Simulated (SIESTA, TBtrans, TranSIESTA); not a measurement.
# Green-function transport: 5 atomic layers of GaP(001), P-terminated, between Fe(100) leads, part 3 of 3

Aim: the magnetoresistance of 5 atomic layers of GaP(001), P-terminated, between Fe(100) leads. The current runs along the third cell vector; the first and last atoms are layers of the leads.

SIESTA 5.4.2, TranSIESTA 5.4.2 and TBtrans 5.4.2; LDA, numerical atomic orbitals (SZP), PseudoDojo norm-conserving files converted to PSML; Green functions with half-infinite leads (the session's first sound run).

So far, conductance (G₀): step 4 (T(E) at 0 V, case parallel) 0.338.

## Step 5: The second electrode, moments turned, case antiparallel

This step: LDA, numerical atomic orbitals (SZP), PseudoDojo norm-conserving files converted to PSML; periodic bulk run (SIESTA 5.4.2).

System of this step: principal layer of the right lead, moments turned. The cell holds 12 atoms: 12 Fe. Cell: a = 4.002 Å, b = 4.002 Å, c = 8.490 Å, α = 90.0°, β = 90.0°, γ = 90.0°. The structure's axis is c.

With opposed moments the two leads differ, so the upper one needs an electrode run of its own, started with the moments turned.

Contents of ELECR.fdf:

```
SystemLabel ELECR
NumberOfAtoms 12
NumberOfSpecies 3
%block ChemicalSpeciesLabel
  1 26 Fe
  2 15 P
  3 31 Ga
%endblock ChemicalSpeciesLabel
LatticeConstant 1.0 Ang
%block LatticeVectors
  4.002224 0.000000 0.000000
  0.000000 4.002224 0.000000
  0.000000 0.000000 8.490000
%endblock LatticeVectors
AtomicCoordinatesFormat Ang
%block AtomicCoordinatesAndAtomicSpecies
  0.000000 0.000000 0.707500 1
  2.001112 2.001112 0.707500 1
  2.001112 0.000000 2.122500 1
  0.000000 2.001112 2.122500 1
  0.000000 0.000000 3.537500 1
  2.001112 2.001112 3.537500 1
  2.001112 0.000000 4.952500 1
  0.000000 2.001112 4.952500 1
  0.000000 0.000000 6.367500 1
  2.001112 2.001112 6.367500 1
  2.001112 0.000000 7.782500 1
  0.000000 2.001112 7.782500 1
%endblock AtomicCoordinatesAndAtomicSpecies
%block DM.InitSpin
  1 -2.50
  2 -2.50
  3 -2.50
  4 -2.50
  5 -2.50
  6 -2.50
  7 -2.50
  8 -2.50
  9 -2.50
  10 -2.50
  11 -2.50
  12 -2.50
%endblock DM.InitSpin
XC.Functional LDA
XC.Authors PW92
PAO.BasisSize SZP
PAO.EnergyShift 0.01 Ry
PAO.SplitNorm 0.15
Mesh.Cutoff 300 Ry
ElectronicTemperature 300 K
Spin polarized
MaxSCFIterations 200
SCF.MustConverge true
SCF.DM.Tolerance 0.0001
SCF.H.Tolerance 0.001 eV
SCF.Mixer.Method Pulay
SCF.Mixer.Weight 0.05
SCF.Mixer.History 10
WriteMullikenPop 1
%block kgrid.MonkhorstPack
  6 0 0 0.0
  0 6 0 0.0
  0 0 12 0.0
%endblock kgrid.MonkhorstPack
Diag.ParallelOverK true
TS.HS.Save true
TS.DE.Save true
```

Started as:

```bash
> OMP_NUM_THREADS=1 mpirun -n 4 siesta ELECR.fdf > antiparallel.lead2.out
```

The program printed:

```text
[set-up: chosen lines alone; mixer, timer, moment and ruler lines and repeats of a warning are left out throughout]
                           *  WELCOME TO SIESTA  *
reinit: Reading from file ELECR.fdf
reinit: System Label: ELECR
Semicore shell(s) with  8 electrons included in the valence for Fe
Semicore shell(s) with 10 electrons included in the valence for Ga
# WARNING: This information might be incomplete!
siesta: System type = bulk
initatomlists: Number of atoms, orbitals, and projectors:     12   156   216
redata: Spin configuration                          = collinear
redata: Mesh Cutoff                                 =   300.0000 Ry
redata: Max. number of SCF Iter                     =      200
Total number of electrons:   192.000000
siesta: k-grid: Number of k-points = 240
Attempting to read DM from file... Failed...
InitMesh: MESH = 48 x 48 x 90 = 207360
InitMesh: Mesh cutoff (required, used) =   300.000   310.579 Ry
[...]
iscf     Eharris(eV)        E_KS(eV)     FreeEng(eV)     dDmax    Ef(eV) dHmax(eV)
   scf:    1   -40806.938077   -40867.228611   -40867.249603  0.892436 -2.426901  6.960410
   scf:    2   -40871.279368   -40869.283731   -40869.305394  0.015385 -2.649530  6.248592
   scf:    3   -40880.724214   -40877.762590   -40877.790825  0.115674 -4.573122  0.364078
   scf:    4   -40877.848478   -40877.817742   -40877.845313  0.006258 -4.458700  0.126141
   scf:    5   -40877.887997   -40877.854292   -40877.878682  0.013098 -4.366631  0.210946
   scf:    6   -40877.861073   -40877.857735   -40877.881958  0.000575 -4.373612  0.174552
   scf:    7   -40877.871518   -40877.867502   -40877.891647  0.003557 -4.425974  0.019971
   scf:    8   -40877.867087   -40877.867304   -40877.891554  0.000573 -4.422656  0.008148
   scf:    9   -40877.868479   -40877.867855   -40877.891830  0.001086 -4.417375  0.006869
   scf:   10   -40877.867953   -40877.867903   -40877.891835  0.000190 -4.416171  0.007745
   scf:   11   -40877.868054   -40877.867972   -40877.891779  0.000557 -4.412636  0.014713
   scf:   12   -40877.867874   -40877.867926   -40877.891849  0.000566 -4.417502  0.001414
   scf:   13   -40877.867915   -40877.867921   -40877.891849  0.000028 -4.417933  0.000384
SCF Convergence by DM+H criterion
max |DM_out - DM_in|         :     0.0000282293
max |H_out - H_in|      (eV) :     0.0003838142
SCF cycle converged after 13 iterations
[...]
siesta: E_KS(eV) =           -40877.8679
[...]
Max    0.000000    constrained
[...]
siesta: Final energy (eV):
siesta:  Band Struct. =   -6903.850882
siesta:       Kinetic =   18905.332657
siesta:       Hartree =   10071.047466
siesta:         Edftu =       0.000000
siesta:       Eso     =       0.000000
siesta:    Ext. field =       0.000000
siesta:         Exch. =   -5308.667456
siesta:         Corr. =    -443.496565
siesta:     Bulk bias =       0.000000
siesta:   Exch.-corr. =   -5752.164021
siesta:  Ion-electron =  -40140.818497
siesta:       Ion-ion =  -23961.265527
siesta:       Ekinion =       0.000000
siesta: D3 dispersion =       0.000000
siesta:         Total =  -40877.867921
siesta:         Fermi =      -4.417933
[...]
WARNING: BASIS_ENTHALPY and BASIS_HARRIS_ENTHALPY files are deprecated. They will be removed in future releases.
[...]
Mulliken Atomic Populations:
Atom #   charge [q] valence [e]      Sz [e]  Species
     1     0.000000   16.000000   -2.106598  Fe
     2     0.000000   16.000000   -2.106598  Fe
     3     0.000000   16.000000   -2.106598  Fe
     4     0.000000   16.000000   -2.106598  Fe
     5     0.000000   16.000000   -2.106598  Fe
     6     0.000000   16.000000   -2.106598  Fe
     7    -0.000000   16.000000   -2.106598  Fe
     8    -0.000000   16.000000   -2.106598  Fe
     9    -0.000000   16.000000   -2.106598  Fe
    10    -0.000000   16.000000   -2.106598  Fe
    11    -0.000000   16.000000   -2.106598  Fe
    12    -0.000000   16.000000   -2.106598  Fe
-------------------------------------------
 Total     0.000000              -25.279182
[...]
Job completed
Job completed
```

It took 56 s on 4 MPI ranks of Intel Xeon Platinum 8259CL at 2.50GHz (Skylake/Cascade Lake), shared host; peak memory 0.89 GiB.

Numbers from this step:

- orbitals: 156

Mulliken moment by atom:

```csv
atom,Mulliken moment (μB)
Fe1,-2.11
Fe2,-2.11
Fe3,-2.11
Fe4,-2.11
Fe5,-2.11
Fe6,-2.11
Fe7,-2.11
Fe8,-2.11
Fe9,-2.11
Fe10,-2.11
Fe11,-2.11
Fe12,-2.11
```

## Step 6: Self-consistent junction, 0 V, case antiparallel

This step: LDA, numerical atomic orbitals (SZP), PseudoDojo norm-conserving files converted to PSML; open system by non-equilibrium Green functions (TranSIESTA 5.4.2).

System of this step: 5 atomic layers of GaP(001), P-terminated, between Fe(100) leads, antiparallel. The cell holds 39 atoms: 34 Fe, 3 P and 2 Ga. Cell: a = 4.002 Å, b = 4.002 Å, c = 30.911 Å, α = 90.0°, β = 90.0°, γ = 90.0°. Regions: left electrode layer, 12 atoms (12 Fe); scattering region, 15 atoms (10 Fe, 3 P and 2 Ga); right electrode layer, 12 atoms (12 Fe). The structure's axis is c.

Changed here: antiparallel.

Contents of DEV.fdf:

```
SystemLabel DEV
NumberOfAtoms 39
NumberOfSpecies 3
%block ChemicalSpeciesLabel
  1 26 Fe
  2 15 P
  3 31 Ga
%endblock ChemicalSpeciesLabel
LatticeConstant 1.0 Ang
%block LatticeVectors
  4.002224 0.000000 0.000000
  0.000000 4.002224 0.000000
  0.000000 0.000000 30.910825
%endblock LatticeVectors
AtomicCoordinatesFormat Ang
%block AtomicCoordinatesAndAtomicSpecies
  0.000000 0.000000 0.707500 1
  2.001112 2.001112 0.707500 1
  2.001112 0.000000 2.122500 1
  0.000000 2.001112 2.122500 1
  0.000000 0.000000 3.537500 1
  2.001112 2.001112 3.537500 1
  2.001112 0.000000 4.952500 1
  0.000000 2.001112 4.952500 1
  0.000000 0.000000 6.367500 1
  2.001112 2.001112 6.367500 1
  2.001112 0.000000 7.782500 1
  0.000000 2.001112 7.782500 1
  0.000000 0.000000 9.197500 1
  2.001112 2.001112 9.197500 1
  2.001112 0.000000 10.612500 1
  0.000000 2.001112 10.612500 1
  0.000000 0.000000 12.060412 2
  2.001112 0.000000 13.404162 3
  2.001112 2.001112 14.747912 2
  0.000000 2.001112 16.091662 3
  0.000000 0.000000 17.435412 2
  2.001112 0.000000 18.883325 1
  0.000000 2.001112 18.883325 1
  0.000000 0.000000 20.298325 1
  2.001112 2.001112 20.298325 1
  2.001112 0.000000 21.713325 1
  0.000000 2.001112 21.713325 1
  0.000000 0.000000 23.128325 1
  2.001112 2.001112 23.128325 1
  2.001112 0.000000 24.543325 1
  0.000000 2.001112 24.543325 1
  0.000000 0.000000 25.958325 1
  2.001112 2.001112 25.958325 1
  2.001112 0.000000 27.373325 1
  0.000000 2.001112 27.373325 1
  0.000000 0.000000 28.788325 1
  2.001112 2.001112 28.788325 1
  2.001112 0.000000 30.203325 1
  0.000000 2.001112 30.203325 1
%endblock AtomicCoordinatesAndAtomicSpecies
%block DM.InitSpin
  1 2.50
  2 2.50
  3 2.50
  4 2.50
  5 2.50
  6 2.50
  7 2.50
  8 2.50
  9 2.50
  10 2.50
  11 2.50
  12 2.50
  13 2.50
  14 2.50
  15 2.50
  16 2.50
  22 -2.50
  23 -2.50
  24 -2.50
  25 -2.50
  26 -2.50
  27 -2.50
  28 -2.50
  29 -2.50
  30 -2.50
  31 -2.50
  32 -2.50
  33 -2.50
  34 -2.50
  35 -2.50
  36 -2.50
  37 -2.50
  38 -2.50
  39 -2.50
%endblock DM.InitSpin
XC.Functional LDA
XC.Authors PW92
PAO.BasisSize SZP
PAO.EnergyShift 0.01 Ry
PAO.SplitNorm 0.15
Mesh.Cutoff 300 Ry
ElectronicTemperature 300 K
Spin polarized
MaxSCFIterations 200
SCF.MustConverge true
SCF.DM.Tolerance 0.002
SCF.H.Tolerance 0.03 eV
TS.SCF.DM.Tolerance 0.0001
TS.SCF.H.Tolerance 2.205e-04 Ry
SCF.Mixer.Method Pulay
SCF.Mixer.Weight 0.05
SCF.Mixer.History 10
WriteMullikenPop 1
%block kgrid.MonkhorstPack
  6 0 0 0.0
  0 6 0 0.0
  0 0 2 0.0
%endblock kgrid.MonkhorstPack
%block TS.Elecs
  Left
  Right
%endblock TS.Elecs
%block TS.Elec.Left
  HS ELEC.TSHS
  DM-init bulk
  chemical-potential Left
  semi-inf-direction -A3
  electrode-position 1
  bulk true
  Eta 0.0001 eV
  Out-of-core true
  tbt.Out-of-core false
%endblock TS.Elec.Left
%block TS.Elec.Right
  HS ELECR.TSHS
  DM-init bulk
  chemical-potential Right
  semi-inf-direction +A3
  electrode-position end -1
  bulk true
  Eta 0.0001 eV
  Out-of-core true
  tbt.Out-of-core false
%endblock TS.Elec.Right
%block TS.ChemPots
  Left
  Right
%endblock TS.ChemPots
%block TS.ChemPot.Left
  mu V/2
  contour.eq
    begin
      C-Left
      T-Left
    end
%endblock TS.ChemPot.Left
%block TS.Contour.C-Left
  part circle
  from -110.0 eV + V/2 to -10 kT + V/2
  points 40
  method g-legendre
%endblock TS.Contour.C-Left
%block TS.Contour.T-Left
  part tail
  from prev to inf
  points 10
  method g-fermi
%endblock TS.Contour.T-Left
%block TS.ChemPot.Right
  mu -V/2
  contour.eq
    begin
      C-Right
      T-Right
    end
%endblock TS.ChemPot.Right
%block TS.Contour.C-Right
  part circle
  from -110.0 eV - V/2 to -10 kT - V/2
  points 40
  method g-legendre
%endblock TS.Contour.C-Right
%block TS.Contour.T-Right
  part tail
  from prev to inf
  points 10
  method g-fermi
%endblock TS.Contour.T-Right
TS.Elecs.Neglect.Principal true
TS.Contours.Eq.Pole 2.5 eV
%block TS.Contours.nEq
  neq
%endblock TS.Contours.nEq
%block TS.Contour.nEq.neq
  part line
  from -|V|/2 - 5 kT to |V|/2 + 5 kT
  delta 0.02 eV
  method mid-rule
%endblock TS.Contour.nEq.neq
Diag.ParallelOverK true
SaveElectrostaticPotential true
DM.UseSaveDM true
SolutionMethod transiesta
TS.Voltage 0 eV
TS.SCF.dQ.Converge false
TS.Contours.nEq.Eta 0.005 eV
```

Started as:

```bash
> OMP_NUM_THREADS=1 mpirun -n 4 siesta DEV.fdf > antiparallel.scf0.out
```

The program printed:

```text
[...]
initatomlists: Number of atoms, orbitals, and projectors:     39   497   702
siesta: k-grid: Number of k-points = 46
ts: Voltage                                         =    0.0000 Volts
Attempting to read DM, EDM from TSDE file... Failed...
Attempting to read DM from file... Failed...
InitMesh: MESH = 48 x 48 x 324 = 746496
[...]
iscf     Eharris(eV)        E_KS(eV)     FreeEng(eV)     dDmax    Ef(eV) dHmax(eV)
[...]
ts-scf:   21  -153460.723437  -153460.726054  -153460.726054  0.000236 -4.310760  0.004572
ts-q:   200.025   191.067     0.987   191.067     0.954  0.322E-01 -0.418E+01
ts-scf:   22  -153460.726693  -153460.726376  -153460.726376  0.000237 -4.310760  0.002693
ts-q:   200.025   191.067     0.987   191.067     0.954  0.323E-01 -0.418E+01
ts-scf:   23  -153460.733039  -153460.729702  -153460.729702  0.000407 -4.310760  0.002074
ts-q:   200.025   191.067     0.987   191.067     0.954  0.323E-01 -0.418E+01
ts-scf:   24  -153460.727299  -153460.728501  -153460.728501  0.0000
[...]
Total charge                  [Q]  :    290.42479    294.60751    585.03230
Excess charge                [dQ]  :  3.22984E-02
siesta:         Total = -120541.492283
siesta:         Fermi =      -4.310760
Job completed
```

It took 21 min on 4 MPI ranks; peak memory 1.5 GiB.

Numbers from this step:

```
orbitals                         : 497
excess charge of the open region : 0.0323 e
```

Mulliken moment by element, in μB:

```csv
element,atoms,mean,spread (r.m.s.),least,largest
Fe,34,-0.12,2.12,-2.26,2.26
P,3,0.00,0.07,-0.08,0.08
Ga,2,0.00,0.03,-0.03,0.03
```

The atoms farthest from the mean of their element:

```csv
atom,"x, y, z (Å)",Mulliken moment (μB)
Fe16,"0.00, 2.00, 10.61",2.26
Fe15,"2.00, 0.00, 10.61",2.23
Fe13,"0.00, 0.00, 9.20",2.19
Fe12,"0.00, 2.00, 7.78",2.11
Fe11,"2.00, 0.00, 7.78",2.11
Fe1,"0.00, 0.00, 0.71",2.11
Fe3,"2.00, 0.00, 2.12",2.11
Fe2,"2.00, 2.00, 0.71",2.11
```

The open region is not held to a fixed charge; it ends 0.032 electron over neutrality, which can shift levels. The largest force on an atom between the electrode layers and over 3 Å from them is 2.9 eV/Å, so this geometry lies well off its minimum at this level.

## Step 7: Transmission at zero bias, case antiparallel

This step: LDA, numerical atomic orbitals (SZP), PseudoDojo norm-conserving files converted to PSML; open system by non-equilibrium Green functions (TBtrans 5.4.2).

Contents of TBT.fdf:

```
TS.Voltage 0 eV
%block TBT.k
  12 0 0 0.0
  0 12 0 0.0
  0 0 1 0.0
%endblock TBT.k
%block TBT.Contour.line
  from -1.02 eV to 1.02 eV
  delta 0.04 eV
  method mid-rule
%endblock TBT.Contour.line
TBT.T.Bulk true
TBT.DOS.Gf true
TBT.T.Eig 0
TBT.Elecs.Eta 0.0001 eV
%include DEV.fdf
```

Started as:

```bash
> OMP_NUM_THREADS=1 mpirun -n 4 tbtrans TBT.fdf > antiparallel.tbt0.out
```

The program printed:

```text
[set-up: chosen lines alone; mixer, timer, moment and ruler lines and repeats of a warning are left out throughout]
                           *  WELCOME TO TBtrans  *
reinit: Reading from file TBT.fdf
reinit: System Label: DEV
tbt: Number of transport k-points = 74
tbt: Electronic temperature (reference)             =  300.0000 K
tbt: No applied bias
tbt:           >> Electrodes <<
tbt: >> Left
tbt:   Chemical shift                               =    0.000000 eV
tbt:   Electronic temperature                       =  300.000000 K
[...]
Right principal cell is perfect!
Region (15): [A]-device
  [ 13 -- 27 ]
  [ 1 -- 12 ]
  [ 13 -- 18 ]
  [ 28 -- 39 ]
  [ 20 -- 27 ]
Region (3): [TRI] device region
tbt: [memory] sum of electrode and sparse: 13.066 MB
tbt: Estimated file size of DEV.TBT_UP.nc: 7.207 MB
[...]
Currents (ensure entire Fermi function window):
Left -> Right, V [V] / I [A]:  0.00000     V /  0.00000     A
Left -> Right, V [V] / P [W]:  0.00000     V /  0.00000     W
[...]
tbt: Estimated file size of DEV.TBT_DN.nc: 7.207 MB
[...]
Currents (ensure entire Fermi function window):
Left -> Right, V [V] / I [A]:  0.00000     V /  0.00000     A
Left -> Right, V [V] / P [W]:  0.00000     V /  0.00000     W
```

Run time: 12 min. Hardware: 4 MPI ranks; peak memory 0.3 GiB.

Numbers from this step:

```yaml
transmission_of_spin_up: 0.2528
transmission_of_spin_down: 0.2515
conductance: 0.2639 G₀
conductance_per_area: 1.28e14 S/m²
```

Each spin. Table of transmission by energy, zero at the Fermi level:

```csv
energy (eV),up,down
-1.000,0.117,0.120
-0.960,0.115,0.115
-0.880,0.105,0.105
-0.840,0.118,0.122
-0.800,0.137,0.140
-0.720,0.228,0.233
-0.680,0.278,0.280
-0.640,0.289,0.291
-0.560,0.337,0.334
-0.520,0.324,0.319
-0.440,0.306,0.307
-0.400,0.269,0.270
-0.360,0.249,0.250
-0.280,0.184,0.184
-0.240,0.203,0.204
-0.200,0.265,0.266
-0.120,0.340,0.350
-0.080,0.271,0.270
-0.040,0.279,0.278
0.000,0.253,0.252
0.040,0.260,0.259
0.080,0.274,0.274
0.120,0.250,0.249
0.200,0.195,0.194
0.240,0.177,0.177
0.280,0.203,0.204
0.360,0.127,0.137
0.400,0.113,0.114
0.440,0.130,0.130
0.520,0.141,0.143
0.560,0.131,0.131
0.640,0.111,0.110
0.680,0.114,0.112
0.720,0.120,0.118
0.800,0.176,0.173
0.840,0.178,0.176
0.880,0.191,0.189
0.960,0.221,0.221
1.000,0.226,0.227
```

The conductance is 0.264 G0, 22 % under that of the case parallel. Per area that is a resistance of 0.00783 Ω µm².

## Step 8: Magnetoresistance

This step: magnetoresistance from the two alignments (SIESTA post-processed).

The two alignments give the magnetoresistance, (G parallel − G antiparallel) / G antiparallel.

Numbers from this step:

- conductance, parallel: 0.3382 G₀
- conductance, antiparallel: 0.2639 G₀
- magnetoresistance: 28.18 %

## Step 9: Summary of results

```
conductance, parallel     : 0.338 G₀
conductance, antiparallel : 0.264 G₀
magnetoresistance         : 28.2 %
```

In words: Turning one lead's moments takes the conductance from 0.338 to 0.264 G0, a magnetoresistance of (0.3382 − 0.2639) / 0.2639 = 28.2 %. In the case parallel the junction passes 12 % of what the lead's channels allow. Its spin polarisation (up − down)/(up + down) at the Fermi level is 17 %, and it runs from 17 to 37 % within 0.08 eV. The geometry stands as built, unrelaxed; at zero bias the first case bears forces up to 2.8 eV/Å on atoms away from the electrode layers. In the case parallel T(E), summed over spins, doesn't run one way near the Fermi level; it lies from 0.58 to 0.71 within 0.08 eV. The transverse mesh and the energy step were not refined, so the conductance is not shown to be converged. TranSIESTA warns that the electrodes have fewer than the 20 k-points along the current that it recommends. The barrier is strained to the lead's lattice, with one termination and registry; semilocal functionals give it too small a gap. Moments are collinear throughout. Of the session's 8 records, 1 is not shown: repeated electrode runs and relaxations, cycles of the same form as earlier ones, some side tests of settings, or summaries that rest on unsound runs.

[Logs are printed without paths, hosts, clocks, repeated set-up lines and the standing remarks that a program may print on its own settings, such as how far it seeks lower states.]

[Hosts, paths, dates, database ids (printed as entryN), source tags and the programs' standing remarks are cut or masked in the printed files.]

[The hand estimate by Mott's formula is printed only where it lies within 25 % of the full integral.]
